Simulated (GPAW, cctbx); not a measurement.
## Bonding in NaZnCl3 as X-rays see it

Question: by how much does bonding change the X-ray structure factors of NaZnCl3, and what does a routine refinement make of it?

The start was made by putting kin elements into a known structure type; the compound need not exist, or be stable, in this form. All numbers below are calculated.

## Step 1: Find the equilibrium geometry

The density hangs on the geometry, so cell and atoms are relaxed first, with the symmetry held. The cutoff is set higher than for the density because stress converges slowly with plane waves.

Settings: GPAW 26.7.0, PBE, 570 eV, 3×2×2 k-points (along the axes of the calculation cell), Fermi–Dirac width 0.05 eV, BFGS to 0.03 eV/Å.

```text
cell
1.0
     5.233000000    0.000000000    0.000000000
     0.000000000    5.109000000    5.000500000
     0.000000000   -5.109000000    5.000500000
Zn Cl Na
2 6 2
Direct
0.000000000 0.988900000 0.498300000
0.000000000 0.498300000 0.988900000
0.000000000 0.302200000 0.682000000
0.000000000 0.180600000 0.180600000
0.000000000 0.804900000 0.804900000
0.500000000 0.484300000 0.986500000
0.500000000 0.986500000 0.484300000
0.000000000 0.682000000 0.302200000
0.500000000 0.486600000 0.486600000
0.500000000 0.988900000 0.988900000
```

```console
$ OMP_NUM_THREADS=1 mpirun -n 4 gpaw python run.py > gpaw.log
```

```text
BFGS:    0      -28.112575        0.783594
BFGS:    1      -28.136525        0.772284
BFGS:    2      -28.415692        0.608416
BFGS:    3      -28.613618        0.421139
...
BFGS:   13      -28.801400        0.045047
BFGS:   14      -28.801540        0.035818
BFGS:   15      -28.801862        0.029860
cell  4.9148 6.7510 6.7510  90.62 90.00 90.00
volume 223.985 A^3, largest force 0.017 eV/A, largest stress 0.21 GPa
```

The cell moved far, while the k-mesh and basis were chosen for the start, so the final shape may be somewhat biased.

After 15 steps the volume has changed by -16.2 % and the energy by -0.689 eV; the largest stress left is 0.21 GPa. It took 3.9 min on 4 cores of Arm Neoverse V1 (shared host), peak memory 1.2 GiB.

Relaxed structure: Amm2 (no. 38), a = 4.9148 Å, b = 9.5993 Å, c = 9.4952 Å, α = 90.00°, β = 90.00°, γ = 90.00°.

| atom | mult. | x | y | z |
| --- | --- | --- | --- | --- |
| Zn1 | 4 | 0 | 0.7492 | 0.2404 |
| Cl1 | 4 | 0 | 0.3223 | 0.9903 |
| Cl2 | 2 | 0 | 1/2 | 0.6704 |
| Cl3 | 2 | 0 | 1/2 | 0.3129 |
| Cl4 | 4 | 1/2 | 0.2496 | 0.2402 |
| Na1 | 2 | 1/2 | 1/2 | 0.9854 |
| Na2 | 2 | 1/2 | 1/2 | 0.4927 |

## Step 2: Density and charge transfer

X-rays see the whole electron density, so the PAW density is rebuilt with its core regions. Subtracting spherical free atoms from the same code cancels the cores and leaves the deformation density Δρ, the part due to bonding.

Settings: PBE, 450 eV, 4×3×3 k-points (along the axes of the calculation cell), Fermi–Dirac width 0.05 eV; primitive cell of 10 atoms.

```console
$ OMP_NUM_THREADS=1 mpirun -n 4 gpaw python run.py > gpaw.log
```

```text
|iter:   1|       0s |  -30.089948 | +0.13 |       |
|iter:   2|       1s |  -29.857044 | -0.39 | -1.23 |
|iter:   3|       3s |  -28.702330 | -0.64 | -1.28 |
...
|iter:  12|      17s |  -28.680545c| -6.64 | -5.93c|
|iter:  13|      18s |  -28.680545c| -7.04 | -6.39c|
|iter:  14|      19s |  -28.680545c| -8.11c| -6.89c|
```

```text
grid (50, 70, 70)  electrons 184.000  moved by bonding 1.759 e
deformation density beyond 0.5 A of the nuclei: max 0.088, min -0.086 e/A^3
atom        x       y       z   Voronoi charge  moment
Zn1    0.0000  0.5088  0.0104      0.426       0.00
Zn2    0.0000  0.0104  0.5088      0.426       0.00
Cl3    0.0000  0.3321  0.6874     -0.225       0.00
Cl4    0.0000  0.8296  0.8296     -0.233       0.00
Cl5    0.0000  0.1871  0.1871     -0.232       0.00
Cl6    0.5000  0.0094  0.5102     -0.238       0.00
Cl7    0.5000  0.5102  0.0094     -0.238       0.00
Cl8    0.0000  0.6874  0.3321     -0.225       0.00
Na9    0.5000  0.5146  0.5146      0.270       0.00
Na10   0.5000  0.0073  0.0073      0.270       0.00
mean inner potential of superposed free atoms 10.781 V
total magnetic moment 0.000 muB
```

Deformation density in a plane through the shortest contact of the Zn atom at the origin, in 0.01 e/Å³ (clipped at ±99); x from -1.6 to 4.1 Å, y from 2.4 down to -2.4 Å:

```text
  0   2   5   3   .   .   5   3   1   0  -1  -1  -1   0   2   5
  0   1   3   1  -3  -2   3   2   0   0  -1  -1  -1   0   1   3
  0   0   2   4   6   5   3   1   0   0   0   0   0   0   0   2
  0   0  -1   1   2   2   0  -1   0   1   2   2   1   0   0  -1
  2   0  -4  -7  -7  -7  -5  -2   1   2   5   6   3   2   0  -4
  4   1  -6  -6   .  -1  -8  -2   3   2   0   .  -1   3   1  -6
  4   2  -6   3   .   .  -6  -2   5  -1   .   .  -6   4   3  -6
  4   1  -6  -6   .  -1  -8  -2   3   2   0   .  -1   3   1  -6
  2   0  -4  -7  -7  -7  -5  -2   1   2   5   6   3   2   0  -4
  0   0  -1   1   2   2   0  -1   0   1   2   2   1   0   0  -1
  0   0   2   4   6   5   3   1   0   0   0   0   0   0   0   2
  0   1   3   1  -3  -1   3   2   0   0  -1  -1  -1   0   1   3
  0   2   5   3   .   .   5   3   1   0  -1  -1  -1   0   2   5
```

Atoms in or within 0.15 Å of the plane: Zn (0.0, 0.0), Cl (2.5, 0.0) Å. Dots mark points within about 0.45 Å of a nucleus; large values next to them are atomic features.

Cl gains most (-0.23 e) and Zn loses most (+0.43 e), in averages over each element's sites; Cl is the most electronegative element, but the order of the others doesn't follow electronegativity. Such charges fall far short of formal ones, since overlapping free atoms already put density on their neighbours. Along the shortest contact from the Zn atom at the map's origin, Zn–Cl at 2.46 Å, Δρ is +0.03 e/Å³ at the midpoint and highest, +0.05, 1.47 Å from Zn (points within 0.5 Å of a nucleus left out): little piles up between the atoms. At the midpoints of other shortest contacts it is +0.01 (Cl–Na, 2.98 Å) and 0.00 (Cl–Cl, 3.39 Å) e/Å³. Point values carry grid noise of about 0.01 e/Å³. The run needed 14 iterations, 28 s.

## Step 3: Structure factors

The Fourier components of Δρ, added to those of the free atoms, give the static X-ray structure factors; the Mott–Bethe relation turns them into the Fourier components V of the potential that fast electrons feel.

```text
static structure factors of the conventional cell: F in electrons, V (Mott-Bethe) in volts
   h  k  l      d  |F| table  |F| free   |F| DFT   change   |V| free  |V| DFT  change %
   0  1  1  6.7506     0.827     0.826     0.833    0.006     0.037    0.033     -9.3
   1  0  0  4.9148   133.300   133.337   133.436    0.099     2.635    2.611     -0.9
   0  2  0  4.7996   109.512   109.553   109.274   -0.279     1.939    2.004      3.4
   0  0  2  4.7476   110.029   110.070   109.815   -0.255     1.958    2.017      3.0
   1  1  1  3.9733     1.384     1.385     1.381   -0.004     0.033    0.034      2.1
   1  2  0  3.4339    65.274    65.223    63.360   -1.862     0.550    0.775     40.9
   1  0  2  3.4146    65.800    65.742    63.913   -1.829     0.562    0.780     38.9
   0  2  2  3.3753   127.801   127.755   126.832   -0.924     2.320    2.428      4.6
   0  3  1  3.0322    74.007    74.061    75.010    0.949     2.066    1.977     -4.3
   0  1  3  3.0059    73.737    73.793    74.725    0.932     2.056    1.970     -4.2
   1  2  2  2.7824    47.419    47.623    48.936    1.313     2.267    2.163     -4.6
   1  3  1  2.5806    68.781    68.868    69.262    0.394     1.848    1.821     -1.5
   1  1  3  2.5643    68.745    68.834    69.213    0.379     1.843    1.818     -1.4
   2  0  0  2.4574   272.437   272.189   272.592    0.403     5.920    5.895     -0.4
```

The largest X-ray change is -1.86 e on 120, 2.9 % of |F|. For electrons V goes as (Z − F)/g², so a change of F counts against Z − F, which is small at low angle and wherever the atoms' terms cancel: |V| of 120 moves by +40.9 % (0.55 to 0.78 V) against -2.9 % in |F|. The tabulated Hartree–Fock atoms differ from the free DFT atoms by up to 0.25 e, so the choice of reference atom matters too.

## Step 4: What a spherical-atom refinement makes of it

Routine crystallography fits spherical atoms. To see the bias, intensities are simulated from tabulated atoms plus the DFT change ΔF, so that bonding alone can misfit (7510 reflections of the full sphere, merged to the counts below, to 0.5 Å, 1 % proportional noise plus counting noise, assumed isotropic U as listed, Δρ smeared by the mean U) and refined with cctbx over different ranges.

```csv
range,data,R1,GooF,U Zn1 (true 0.0044),U Cl1 (true 0.0053),U Cl2 (true 0.0053),U Cl3 (true 0.0053),largest shift (Å),"Δρ max, min (e/Å³)"
all data,2098,0.0090,0.99,0.0044,0.0053,0.0053,0.0052,0.0031,"0.20, -0.21"
"low resolution, d > 0.84",468,0.0067,1.14,0.0043,0.0053,0.0053,0.0053,0.0079,"0.16, -0.11"
"high order, d < 0.75",1446,0.0110,0.94,0.0044,0.0052,0.0053,0.0052,0.0027,"0.16, -0.17"
"occupancies free, d > 0.7",797,0.0073,1.06,0.0044,0.0053,0.0053,0.0054,0.0060,"0.17, -0.13"
```

With all data GooF is 0.99, so at this noise the bonding hardly shows; the top residual peak, near noise level, lies 1.31 Å from Na and 2.06 Å from Cl. No U is off by more than 3 s.u. at low resolution. With Zn1 held at 1 and the scale free, the other occupancies refine to Cl1 1.001(0.002), Cl2 1.001(0.004), Cl3 1.003(0.005) and Cl4 1.003(0.002), within three s.u. of full.

## Step 5: Answer

Bonding moves 1.76 e in the primitive cell of NaZnCl3 and changes the structure factors of the conventional cell in the table above by at most 1.86 e (120, 2.9 %). The shortest bond, Zn–Cl, has Δρ = +0.03 e/Å³ at its midpoint. With all data GooF is 0.99, so at this noise the bonding hardly shows. Limits: static density, frozen cores, no spin–orbit coupling.

[Outputs are excerpts: Python notices, other lines and further rows are left out; steps that failed or that the build refused (PBEsol, TPSS) are not shown.]

[Logs are printed without paths, hosts, clocks, repeated set-up lines and the standing remarks that a program may print on its own settings, such as how far it seeks lower states.]
